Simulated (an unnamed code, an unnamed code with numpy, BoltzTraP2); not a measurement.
# Band extrema and thermoelectric coefficients of ZrC (invented, zincblende type), part 3 of 3

How do electrons and holes move in ZrC (invented, zincblende type)? Find the band edges, their curvature and the transport coefficients against doping.

unnamed code; DFT PBE, scalar-relativistic, plane waves, PAW.

So far. Step 2 (A first look on a coarse mesh): The cell starts stretched (-25.5 GPa), and the mesh shows a gap of 0.59 eV. Step 6 (Bands over the whole zone): The path shows an indirect gap of 0.48 eV (valence top at X, conduction bottom between X and U). The least direct gap is 0.57 eV. The relaxed cell has a = 5.091 Å (conventional setting).

### Step 9. Effective masses

Central differences along 13 directions give the curvature at each extremum. Two step lengths are used, which the caption names.

input.yaml

```yaml
crystal:
  lattice:
    - [0.0, 2.5452753971, 2.5452753971]
    - [2.5452753971, 0.0, 2.5452753971]
    - [2.5452753971, 2.5452753971, 0.0]
  atoms:
    - { symbol: Zr, position: [0.0, 0.0, 0.0] }
    - { symbol: C, position: [0.75, 0.75, 0.75] }
kpoints:
  mp_grid: { grid: [12, 12, 12] }
hamiltonian:
  xc: pbe
scf:
  occupations: { method: gaussian, width: 0.01 }
  n_extra_bands: 8
output:
  eigenvalues: true
  eigenstates:
    kpoints:
      - [0.0, 0.407019189, -0.407019189]
      - [0.0, 0.410259934, -0.403778444]
      - [0.003240745, 0.407019189, -0.403778444]
      - [0.003240745, 0.410259934, -0.407019189]
      - [0.002291553, 0.409310742, -0.402436083]
      - [-0.002291553, 0.409310742, -0.407019189]
      - [0.002291553, 0.411602295, -0.404727636]
      - [-0.002291553, 0.407019189, -0.404727636]
      [... 204 more points cut here ...]
checkpoint:
  read: start.run
  write: ck
  compress: false
  write_wavefunctions: false
  write_every: 100000
```

Run with:

```bash
$ dft run input.yaml --threads 2 --pin off --max-ram 5120MiB --backend cpu --events-out ev --progress --plain --runs-dir out
```

Numbers of over 12 decimals in the logs are rounded to 6 here.

The log of the run:

```text
[...]
Crystal: 2 atoms, lattice volume = 32.979 Å³
Basis set: ecut = 420 eV, 645 PW (Γ)
Bands: 16, of which v1, the nominal top of the filled ones, is band 8 counted from 1 (7 counted from 0)
Symmetry: 24 space group operations
[...]
k-points: 72 of 1728 (time reversal used)
[...]
SCF iter   6: F=-4435.260030 eV  HF=-4435.260030 eV  |F-HF|=2.73e-12  |Δ(HF+E_count)|=  9.09e-13  Δρ=3.86e-8  dr2=3.52e-13  ethr=1.00e-12  ⟨swp⟩=1.0  Hψ=2592  notcnv=0
SCF 1 converged in 6 iterations: F = -4435.260030 eV  dr2 = 3.52e-13
[...]
SCF converged after 6 iterations
Free energy (F): -4435.260030 eV
[...]
Internal energy: -4435.260030 eV  (E = F + TS)
E sigma→0 (E₀):  -4435.260030 eV
Fermi energy:    10.950955 eV
[...]
--- Band table (eV; the first three rows and the last of 72) ---
  k-point 0: bands = [... 4 lower, 0.8564, 8.4210, 8.4210, 8.4210, 13.7611, 13.7611, 14.0466, 19.0833, ... 4 higher]
  k-point 1: bands = [... 4 lower, 0.9503, 8.3026, 8.4777, 8.4777, 13.6815, 13.6815, 14.3573, 18.8992, ... 4 higher]
  k-point 2: bands = [... 4 lower, 1.2025, 8.0707, 8.6245, 8.6245, 13.5398, 13.5398, 15.0778, 18.5340, ... 4 higher]
  k-point 71: bands = [... 4 lower, 2.5439, 8.0876, 9.3522, 10.6463, 11.2148, 13.7242, 15.2665, 16.4724, ... 4 higher]
```

Wall time 4.6 s (2 threads of Arm Neoverse V2, shared host); peak memory 0.32 GiB.

This step gave:

| Item | Value |
| --- | --- |
| gap | 0.4806 eV |
| least direct gap at the extrema | 0.5627 eV |

Principal masses from central differences at 0.008 and 0.03 1/Å; none where several bands meet, where no mass tensor could be fitted or where the gap at the point is too small for a parabola; further search points (duplicates, points on the flank of a listed extremum, points without a mass tensor) are left out. Band extrema:

| band | point | k1 | k2 | k3 | valleys in the zone | degeneracy | E - E_VBM (eV) | direct gap there (eV) | m1 (m_e) | m2 (m_e) | m3 (m_e) | DOS mass of one valley (m_e) | conductivity mass (m_e) | non-parabolicity (1/eV) |
| --- | --- | --- | --- | --- | --- | --- | --- | --- | --- | --- | --- | --- | --- | --- |
| conduction | (0.09,-0.56,-0.35) | 0.0888 | 0.4418 | -0.353 | 24 | 1 | 0.4806 | 0.5627 | 0.2 | 0.365 | 11.4 | 0.94 | 0.383 | - |
| conduction | Γ-X 0.83 | 0 | 0.4169 | 0.4169 | 6 | 1 | 0.6071 | 0.8614 | 0.473 | 0.473 | 1.78 | 0.735 | 0.626 | - |
| valence | X | 0 | -0.5 | -0.5 | 3 | 2 | 0 | 0.6352 | - | - | - | - | - | - |

Cartesian directions of the cell. Directional masses, by row:

| band | point | branch from the edge | offset from the edge (eV) | m along 100 (m_e) | m along 010 (m_e) | m along 001 (m_e) | m along 110 (m_e) | m along 101 (m_e) | m along 011 (m_e) | m along 111 (m_e) |
| --- | --- | --- | --- | --- | --- | --- | --- | --- | --- | --- |
| conduction | (0.09,-0.56,-0.35) | 1 | 0 | 0.2 | 2.2 | 0.421 | 0.366 | 0.271 | 2.03 | 0.498 |
| conduction | Γ-X 0.83 | 1 | 0 | 1.72 | 0.472 | 0.472 | 0.75 | 0.75 | 0.472 | 0.63 |
| valence | X | 1 | 0 | 0.574 | 18 | 18 | 1.12 | 1.12 | 1.58 | 0.984 |
| valence | X | 2 | 0 | 0.574 | 0.65 | 0.65 | 0.609 | 0.609 | 1.04 | 0.821 |

The refined gap is 0.481 eV, 9 meV under the value on the ground-state mesh, which misses an extremum.

### Step 10. Transport from the interpolated bands

The bands are interpolated by star functions and summed on a fine mesh. With rigid bands and one relaxation time τ, the Seebeck coefficient is free of τ and the conductivities scale with it.

This step: DFT PBE, scalar-relativistic, plane waves, PAW (unnamed code with numpy post-processing).

This step gave:

* hole density-of-states mass at 300 K: 9.21 m_e, all valleys
* electron density-of-states mass at 300 K: 7.81 m_e, all valleys; rough where light
* gap used: 0.4806 eV

Rigid bands, constant relaxation time; rows that the mesh does not resolve are left out; x, y and z agree. Transport, by row, the first 40 of 48 rows:

| T (K) | doping (cm^-3, + holes) | mu - E_VBM (eV) | S x (uV/K) | sigma/tau x (1/(Ω m s)) | kappa_e/tau x (W/(m K s)) | S² sigma/tau x (W/(m K² s)) | R_H, B along z (cm³/C) | Lorenz number (1e-8 V²/K²) | conductivity mass (m_e) | minority/majority carriers | mean S with tau ~ 1/DOS (uV/K) |
| --- | --- | --- | --- | --- | --- | --- | --- | --- | --- | --- | --- |
| 300 | -1.00e21 | 0.5159 | -137.5 | 4.41e19 | 2.19e14 | 8.34e11 | -0.00428 | 1.65 | 0.639 | 1.50e-9 | -134.6 |
| 300 | -3.00e20 | 0.4706 | -237.4 | 1.38e19 | 6.16e13 | 7.78e11 | -0.0148 | 1.49 | 0.612 | 2.90e-8 | -231.6 |
| 300 | -1.00e20 | 0.4384 | -330.8 | 4.68e18 | 2.02e13 | 5.12e11 | -0.0448 | 1.44 | 0.602 | 3.00e-7 | -322.9 |
| 300 | -3.00e19 | 0.406 | -434.1 | 1.41e18 | 6.02e12 | 2.66e11 | -0.15 | 1.42 | 0.599 | 3.50e-6 | -425.3 |
| 300 | -1.00e19 | 0.3773 | -528.6 | 4.72e17 | 2.01e12 | 1.32e11 | -0.449 | 1.42 | 0.598 | 3.20e-5 | -519.5 |
| 300 | -3.00e18 | 0.346 | -631.9 | 1.42e17 | 6.34e11 | 5.66e10 | -1.5 | 1.49 | 0.597 | 3.60e-4 | -622.8 |
| 300 | -1.00e18 | 0.3177 | -723.2 | 4.74e16 | 3.01e11 | 2.48e10 | -4.46 | 2.12 | 0.596 | 0.0032 | -714.8 |
| 300 | -1.00e17 | 0.264 | -704.6 | 6.60e15 | 7.47e11 | 3.28e9 | -27 | 37.7 | - | 0.2 | -740.5 |
| 300 | 1.00e17 | 0.223 | 414.7 | 4.44e15 | 1.09e12 | 7.64e8 | 7.16 | 81.5 | - | 0.2 | 298.8 |
| 300 | 1.00e18 | 0.1693 | 772.9 | 2.59e16 | 3.05e11 | 1.55e10 | 4.7 | 3.92 | 1.09 | 0.0032 | 761.9 |
| 300 | 3.00e18 | 0.1409 | 688.9 | 7.71e16 | 4.24e11 | 3.66e10 | 1.6 | 1.83 | 1.1 | 3.60e-4 | 681.1 |
| 300 | 1.00e19 | 0.1098 | 586.5 | 2.57e17 | 1.23e12 | 8.83e10 | 0.482 | 1.59 | 1.1 | 3.20e-5 | 579.3 |
| 300 | 3.00e19 | 0.0811 | 492.1 | 7.70e17 | 3.63e12 | 1.86e11 | 0.16 | 1.57 | 1.1 | 3.60e-6 | 485.6 |
| 300 | 1.00e20 | 0.0492 | 388.8 | 2.57e18 | 1.21e13 | 3.88e11 | 0.0481 | 1.57 | 1.1 | 3.10e-7 | 384.6 |
| 300 | 3.00e20 | 0.0185 | 295.2 | 7.71e18 | 3.64e13 | 6.72e11 | 0.0159 | 1.57 | 1.1 | 3.10e-8 | 296.7 |
| 300 | 1.00e21 | -0.0211 | 193.1 | 2.60e19 | 1.25e14 | 9.71e11 | 0.00473 | 1.61 | 1.08 | 2.00e-9 | 206.7 |
| 600 | -1.00e21 | 0.487 | -191.8 | 4.08e19 | 3.58e14 | 1.50e12 | -0.00412 | 1.46 | 0.69 | 1.40e-4 | -193.9 |
| 600 | -3.00e20 | 0.4116 | -293.3 | 1.26e19 | 1.16e14 | 1.08e12 | -0.0139 | 1.54 | 0.672 | 0.002 | -293.9 |
| 600 | -1.00e20 | 0.3521 | -373.9 | 4.35e18 | 7.71e13 | 6.08e11 | -0.0402 | 2.95 | 0.66 | 0.018 | -376 |
| 600 | -3.00e19 | 0.2964 | -370.6 | 1.66e18 | 1.27e14 | 2.27e11 | -0.0909 | 12.8 | - | 0.16 | -386.1 |
| 600 | -1.00e19 | 0.2661 | -241.2 | 1.12e18 | 1.78e14 | 6.50e10 | -0.0921 | 26.6 | - | 0.5 | -276.5 |
| 600 | -3.00e18 | 0.2535 | -144.8 | 1.01e18 | 1.95e14 | 2.12e10 | -0.0708 | 32.2 | - | 0.81 | -188.3 |
| 600 | -1.00e18 | 0.2498 | -112.6 | 9.93e17 | 1.99e14 | 1.26e10 | -0.0619 | 33.4 | - | 0.93 | -157.9 |
| 600 | -1.00e17 | 0.2482 | -97.6 | 9.86e17 | 2.00e14 | 9.39e9 | -0.0575 | 33.8 | - | 0.99 | -143.6 |
| 600 | 1.00e17 | 0.2478 | -94.2 | 9.84e17 | 2.00e14 | 8.74e9 | -0.0565 | 33.9 | - | 0.99 | -140.4 |
| 600 | 1.00e18 | 0.2461 | -79 | 9.78e17 | 2.02e14 | 6.10e9 | -0.0519 | 34.3 | - | 0.93 | -125.7 |
| 600 | 3.00e18 | 0.2424 | -44.4 | 9.69e17 | 2.03e14 | 1.91e9 | -0.0412 | 35 | - | 0.81 | -92.1 |
| 600 | 1.00e19 | 0.2298 | 75.4 | 9.73e17 | 2.03e14 | 5.53e9 | -0.00247 | 34.7 | - | 0.5 | 28.3 |
| 600 | 3.00e19 | 0.1997 | 304.3 | 1.22e18 | 1.64e14 | 1.13e11 | 0.0589 | 22.4 | - | 0.16 | 278 |
| 600 | 1.00e20 | 0.1443 | 404.1 | 2.93e18 | 8.80e13 | 4.78e11 | 0.0421 | 5.01 | 0.981 | 0.019 | 408.7 |
| 600 | 3.00e20 | 0.0859 | 338.9 | 8.45e18 | 9.16e13 | 9.71e11 | 0.0155 | 1.81 | 1 | 0.002 | 349.6 |
| 600 | 1.00e21 | 0.0143 | 236.9 | 2.85e19 | 2.51e14 | 1.60e12 | 0.00469 | 1.47 | 0.99 | 1.50e-4 | 248.7 |
| 900 | -1.00e21 | 0.4465 | -216.5 | 3.90e19 | 6.49e14 | 1.83e12 | -0.00395 | 1.85 | 0.729 | 0.0082 | -225.6 |
| 900 | -3.00e20 | 0.3471 | -262.9 | 1.38e19 | 7.31e14 | 9.51e11 | -0.0103 | 5.9 | - | 0.09 | -276.5 |
| 900 | -1.00e20 | 0.2891 | -184.1 | 8.20e18 | 1.08e15 | 2.78e11 | -0.0117 | 14.7 | - | 0.38 | -210 |
| 900 | -3.00e19 | 0.2629 | -94.7 | 7.14e18 | 1.23e15 | 6.40e10 | -0.00783 | 19.1 | - | 0.74 | -126.5 |
| 900 | -1.00e19 | 0.2551 | -62.4 | 6.98e18 | 1.25e15 | 2.71e10 | -0.00603 | 20 | - | 0.91 | -95.2 |
| 900 | -3.00e18 | 0.2524 | -50.6 | 6.93e18 | 1.26e15 | 1.77e10 | -0.00535 | 20.2 | - | 0.97 | -83.6 |
| 900 | -1.00e18 | 0.2516 | -47.2 | 6.92e18 | 1.26e15 | 1.54e10 | -0.00515 | 20.3 | - | 0.99 | -80.3 |
| 900 | -1.00e17 | 0.2512 | -45.6 | 6.92e18 | 1.26e15 | 1.44e10 | -0.00506 | 20.3 | - | 1 | -78.7 |

Mean of the diagonal. The Seebeck coefficient by p-type doping:

| p-type doping (cm^-3) | 300 K (μV/K) | 600 K (μV/K) | 900 K (μV/K) |
| --- | --- | --- | --- |
| 1.0e17 | 415 | -94.2 | -45.3 |
| 1.0e18 | 773 | -79 | -43.8 |
| 3.0e18 | 689 | -44.4 | -40.3 |
| 1.0e19 | 586 | 75.4 | -28.3 |
| 3.0e19 | 492 | 304 | 6.5 |
| 1.0e20 | 389 | 404 | 118 |
| 3.0e20 | 295 | 339 | 262 |
| 1.0e21 | 193 | 237 | 250 |

The density of states has structure finer than the step of the table below, so its rows give means over 0.1 eV, whole bins alone (the curve runs from -1.5 to 1.98 eV). Peaks (eV: height): -0.04: 2.35, 0.62: 1.21.

The density of states by energy, zero at the valence-band maximum; means over each step:

energy (eV), density of states (states/eV/cell) and a bar:
```
     -1.4       2.31 ##############################
     -1.3       2.05 ###########################
     -1.2       1.83 ########################
     -1.1       1.67 ######################
     -1.0       1.53 ####################
     -0.9       1.41 ##################
     -0.8       1.30 #################
     -0.7       1.21 ################
     -0.6       1.14 ###############
     -0.5       1.07 ##############
     -0.4       1.00 #############
     -0.3       0.94 ############
     -0.2       0.95 ############
     -0.1       1.16 ###############
      0.0       0.59 ########
      0.1       0.00 
      0.2       0.00 
      0.3       0.00 
      0.4       0.00 
      0.5       0.58 ########
      0.6       0.99 #############
      0.7       0.86 ###########
      0.8       0.75 ##########
      0.9       0.73 #########
      1.0       0.71 #########
      1.1       0.71 #########
      1.2       0.71 #########
      1.3       0.71 #########
      1.4       0.71 #########
      1.5       0.73 #########
      1.6       0.74 ##########
      1.7       0.75 ##########
      1.8       0.77 ##########
      1.9       0.79 ##########
```

The hot, lightly doped rows show conduction by both carriers. Its onset is set by the gap, which a semilocal level does not get right.

Settings: bands on 22×22×22 points, 2036 star functions (5 a point), sums on 120×120×120; no shift of the gap.

The thermal density-of-states mass of electrons, 7.8 mₑ, agrees with 7.8 mₑ from the curvature and the valley count.

### Step 11. BoltzTraP2

BoltzTraP2 reads the same dense bands, as an independent check.

This step: DFT PBE, scalar-relativistic, plane waves, PAW; rigid bands, constant relaxation time (BoltzTraP2 26.3.1).

Run with:

```bash
$ btp2 -vv -n 2 interpolate -m 5 -e -0.1 -E 0.1 boltztrap.boltztrap
$ btp2 -vv -n 2 integrate interpolation.bt2 300:801:250
```

The log of the run:

```text
[... loader messages cut ...]
INFO    │ successfully loaded a VASP calculation
INFO    │ Fermi energy: 0.402281
INFO    │ Number of independent second-order linear response tensors: 1
INFO    │ Nvalence (before BANDANA) = 16.0
INFO    │ BANDANA output
INFO    │ 5 0.259641 0.312074 True
INFO    │ 6 0.309466 0.393438 True
INFO    │ 7 0.309466 0.393438 True
INFO    │ 8 0.411126 0.528464 True
INFO    │ 9 0.486276 0.556871 True
INFO    │ Nvalence (after BANDANA chops off low and high lying bands) = 6.0
INFO    │ there are 328 irreducible k points in the input
INFO    │ 1640 irreducible k points have been requested
INFO    │ 48 unique rotations
INFO    │ 78720 total k points in the sphere
INFO    │ 1921 irreducible k points have been generated
INFO    │ the interpolation took 0.845 s
INFO    │ about to save the results to <dir>
INFO    │ saving the results took 0.0948 s
INFO    │ successfully loaded a BT2 calculation
INFO    │ Fermi energy: 0.402281
INFO    │ sucessfully loaded interpolation.bt2
INFO    │ rebuilding the bands took 0.871 s
INFO    │ computing the DOS took 0.483 s
INFO    │ smoothing the DOS took 0.000584 s
INFO    │ Temperatures: [300. 550. 800.]
INFO    │ Fermi level from DFT: 0.402281
INFO    │ Refined Fermi level: 0.402112
INFO    │ Intrinsic chemical potential for each T: [0.40211243 0.40211243 0.40263335]
INFO    │ Chemical potentials: [0.2831473  0.28362221 0.28409712 0.28457203 0.28504695 0.28552186
INFO    │  ...
INFO    │ computing the FD moments took 0.131 s
INFO    │ trace output file: interpolation.trace
INFO    │ conductivity/seebeck output file: interpolation.condtens
INFO    │ Hall coefficient output file: interpolation.halltens
INFO    │ JSON output file: interpolation.btj
```

Elapsed: 5.6 s, on 2 threads; peak memory 0.54 GiB.

Resolved: 1.6 or more steps of the interpolation mesh to the thermal or Fermi wavevector, and some 400 points in the thermal shell; interpolated between the rows of .condtens and .halltens to the stated doping; x, y and z agree. Transport, by row:

| T (K) | doping (cm^-3, + holes) | mu - E_VBM (eV) | S x (uV/K) | sigma/tau x (1/(Ω m s)) | kappa_e/tau x (W/(m K s)) | R_H xyz, B along z (cm³/C) | resolved by the mesh |
| --- | --- | --- | --- | --- | --- | --- | --- |
| 300 | -1.00e21 | 0.5164 | -137.4 | 4.45e19 | 2.20e14 | -0.00423 | no |
| 300 | -3.00e20 | 0.471 | -236.8 | 1.40e19 | 6.26e13 | -0.0145 | yes |
| 300 | -1.00e20 | 0.4388 | -329.8 | 4.73e18 | 2.06e13 | -0.0438 | yes |
| 300 | -3.00e19 | 0.4063 | -432.8 | 1.43e18 | 6.17e12 | -0.146 | yes |
| 300 | -1.00e19 | 0.3776 | -527.3 | 4.77e17 | 2.06e12 | -0.439 | yes |
| 300 | -1.00e18 | 0.318 | -721.6 | 4.80e16 | 3.06e11 | -4.35 | yes |
| 300 | 1.00e18 | 0.1694 | 769.9 | 2.60e16 | 3.11e11 | 4.66 | yes |
| 300 | 1.00e19 | 0.1098 | 584.9 | 2.58e17 | 1.25e12 | 0.479 | yes |
| 300 | 3.00e19 | 0.0812 | 490.5 | 7.73e17 | 3.70e12 | 0.16 | yes |
| 300 | 1.00e20 | 0.0492 | 387.3 | 2.58e18 | 1.23e13 | 0.0478 | yes |
| 300 | 3.00e20 | 0.0184 | 294 | 7.74e18 | 3.70e13 | 0.0159 | yes |
| 300 | 1.00e21 | -0.0214 | 192.6 | 2.61e19 | 1.27e14 | 0.00473 | yes |
| 550 | -1.00e21 | 0.4932 | -184.7 | 4.16e19 | 3.37e14 | -0.00411 | yes |
| 550 | -3.00e20 | 0.4228 | -286.9 | 1.28e19 | 1.02e14 | -0.0139 | yes |
| 550 | -1.00e20 | 0.3674 | -376 | 4.36e18 | 4.80e13 | -0.0413 | yes |
| 550 | -3.00e19 | 0.3122 | -427.8 | 1.45e18 | 5.87e13 | -0.117 | yes |
| 550 | -1.00e19 | 0.2753 | -336.3 | 7.75e17 | 9.58e13 | -0.167 | yes |
| 550 | -1.00e18 | 0.2503 | -139.4 | 6.02e17 | 1.21e14 | -0.114 | no |
| 550 | 1.00e18 | 0.2446 | -80.2 | 5.84e17 | 1.24e14 | -0.0875 | no |
| 550 | 1.00e19 | 0.2198 | 186 | 6.15e17 | 1.18e14 | 0.043 | yes |
| 550 | 3.00e19 | 0.1829 | 409.9 | 9.85e17 | 7.84e13 | 0.101 | yes |
| 550 | 1.00e20 | 0.128 | 418.3 | 2.82e18 | 4.62e13 | 0.0452 | yes |
| 550 | 3.00e20 | 0.0737 | 335.4 | 8.35e18 | 7.26e13 | 0.0156 | yes |
| 550 | 1.00e21 | 0.0073 | 231.4 | 2.82e19 | 2.28e14 | 0.0047 | yes |
| 800 | -1.00e21 | 0.4609 | -211.3 | 3.95e19 | 4.99e14 | -0.00402 | yes |
| 800 | -3.00e20 | 0.3674 | -289.6 | 1.28e19 | 3.66e14 | -0.0123 | yes |
| 800 | -1.00e20 | 0.3033 | -259.5 | 6.03e18 | 5.76e14 | -0.0207 | yes |
| 800 | -3.00e19 | 0.2677 | -145.5 | 4.52e18 | 7.38e14 | -0.0166 | yes |
| 800 | -1.00e19 | 0.2565 | -90.7 | 4.29e18 | 7.73e14 | -0.0124 | no |
| 800 | -1.00e18 | 0.2508 | -60.7 | 4.23e18 | 7.83e14 | -0.00986 | no |
| 800 | 1.00e18 | 0.2497 | -54.5 | 4.22e18 | 7.85e14 | -0.0093 | no |
| 800 | 1.00e19 | 0.2445 | -26.5 | 4.18e18 | 7.93e14 | -0.00682 | no |
| 800 | 3.00e19 | 0.2321 | 42.1 | 4.18e18 | 7.92e14 | -4.71e-4 | yes |
| 800 | 1.00e20 | 0.1973 | 206.4 | 4.90e18 | 6.89e14 | 0.0129 | yes |
| 800 | 3.00e20 | 0.1341 | 309.2 | 9.50e18 | 4.24e14 | 0.0128 | yes |
| 800 | 1.00e21 | 0.0435 | 249.7 | 2.95e19 | 4.20e14 | 0.00461 | yes |

Where its mesh resolves the carriers it lies within 4 µV/K of the own sums, in the mean over directions.

### Step 12. Transport again, with the gap or the interpolation changed

Another number of star functions tests whether the interpolation has settled.

This step: DFT PBE, scalar-relativistic, plane waves, PAW (unnamed code with numpy post-processing).

This step gave:

| Item | Value |
| --- | --- |
| hole density-of-states mass at 300 K | 9.2 m_e, all valleys |

Mean of the diagonal. Seebeck coefficient against n-type doping:

| n-type doping (cm^-3) | 300 K (μV/K) | 600 K (μV/K) | 900 K (μV/K) |
| --- | --- | --- | --- |
| 1.0e17 | -704 | -97.4 | -45.5 |
| 1.0e18 | -723 | -112 | -47 |
| 3.0e18 | -632 | -145 | -50.4 |
| 1.0e19 | -528 | -241 | -62.2 |
| 3.0e19 | -434 | -370 | -94.5 |
| 1.0e20 | -331 | -374 | -184 |
| 3.0e20 | -237 | -293 | -263 |
| 1.0e21 | -138 | -192 | -216 |

Mean of the diagonal. Seebeck coefficient against p-type doping:

| p-type doping (cm^-3) | 300 K (μV/K) | 600 K (μV/K) | 900 K (μV/K) |
| --- | --- | --- | --- |
| 1.0e17 | 415 | -94 | -45.1 |
| 1.0e18 | 773 | -78.7 | -43.6 |
| 3.0e18 | 689 | -44.2 | -40.1 |
| 1.0e19 | 586 | 75.6 | -28.1 |
| 3.0e19 | 492 | 304 | 6.7 |
| 1.0e20 | 389 | 404 | 118 |
| 3.0e20 | 295 | 339 | 262 |
| 1.0e21 | 193 | 237 | 250 |

The hot, lightly doped rows show conduction by both carriers. Its onset is set by the gap, which a semilocal level does not get right.

Settings: bands on 22×22×22 points, 857 star functions (2 a point), sums on 96×96×96; no shift of the gap.

For p-type 1e18 cm⁻³ at 900 K the Seebeck coefficient goes from -44 to -44 µV/K.

### Step 13. What came out

| Item | Value |
| --- | --- |
| gap | 0.481 eV, indirect |
| valence-band maximum | X |
| conduction-band minimum | k = (0.09, -0.56, -0.35) |
| electron masses (mₑ) | 0.2, 0.365, 11.4 |
| electron valleys | 24 |
| hole valleys | 3 |
| hole masses along [100], from the top branch down (mₑ) | 0.574, 0.574 |
| hole masses along [111], from the top branch down (mₑ) | 0.984, 0.821 |
| Seebeck coefficient at 300 K, n-type 1e19 cm⁻³ (x, y, z) | -529, -529, -529 µV/K |
| Seebeck coefficient at 300 K, p-type 1e19 cm⁻³ (x, y, z) | 586, 586, 586 µV/K |

In words: ZrC (invented, zincblende type) has an indirect gap of 0.48 eV at this level, from X to k = (0.09, -0.56, -0.35), with conductivity masses of 0.38 mₑ (from the curvature) for electrons and 1.1 mₑ (thermal average) for holes. The thermal electron mass at 300 K is 0.60 mₑ, far from the curvature value, so the band is not a simple parabola over kT or further valleys take part. The conduction valley is strongly anisotropic: its heaviest mass is 57 times its lightest. A second conduction valley lies only 0.126 eV higher and fills at high doping or temperature. The valence top is 2-fold degenerate, so holes have several branches whose masses depend on direction. At 1e20 cm⁻³ and 300 K the power factor over τ is larger for electrons, by a factor of 1.3; equal relaxation times are assumed, which favours heavy bands. At low doping and high temperature, carriers excited across this gap cut the Seebeck coefficient and raise the Lorenz number. BoltzTraP2 and the finer own interpolation differ by 1 µV/K in the median over 11 shared points, 3 at most. Semilocal functionals usually give gaps that are too small, and light masses that are too light along with them. Spin–orbit coupling is left out, which can shift and split bands of the heavier elements. The structure was built on a prototype and is not known to exist; its stability against other structures was not tested.

[Launcher and loader lines and one remark on files are left out of these logs.]

[Logs are printed without paths, hosts, clocks, repeated set-up lines and the standing remarks that a program may print on its own settings, such as how far it seeks lower states.]

[Hosts, paths, dates, database ids (printed as entryN), source tags and the programs' standing remarks are cut or masked in the printed files.]
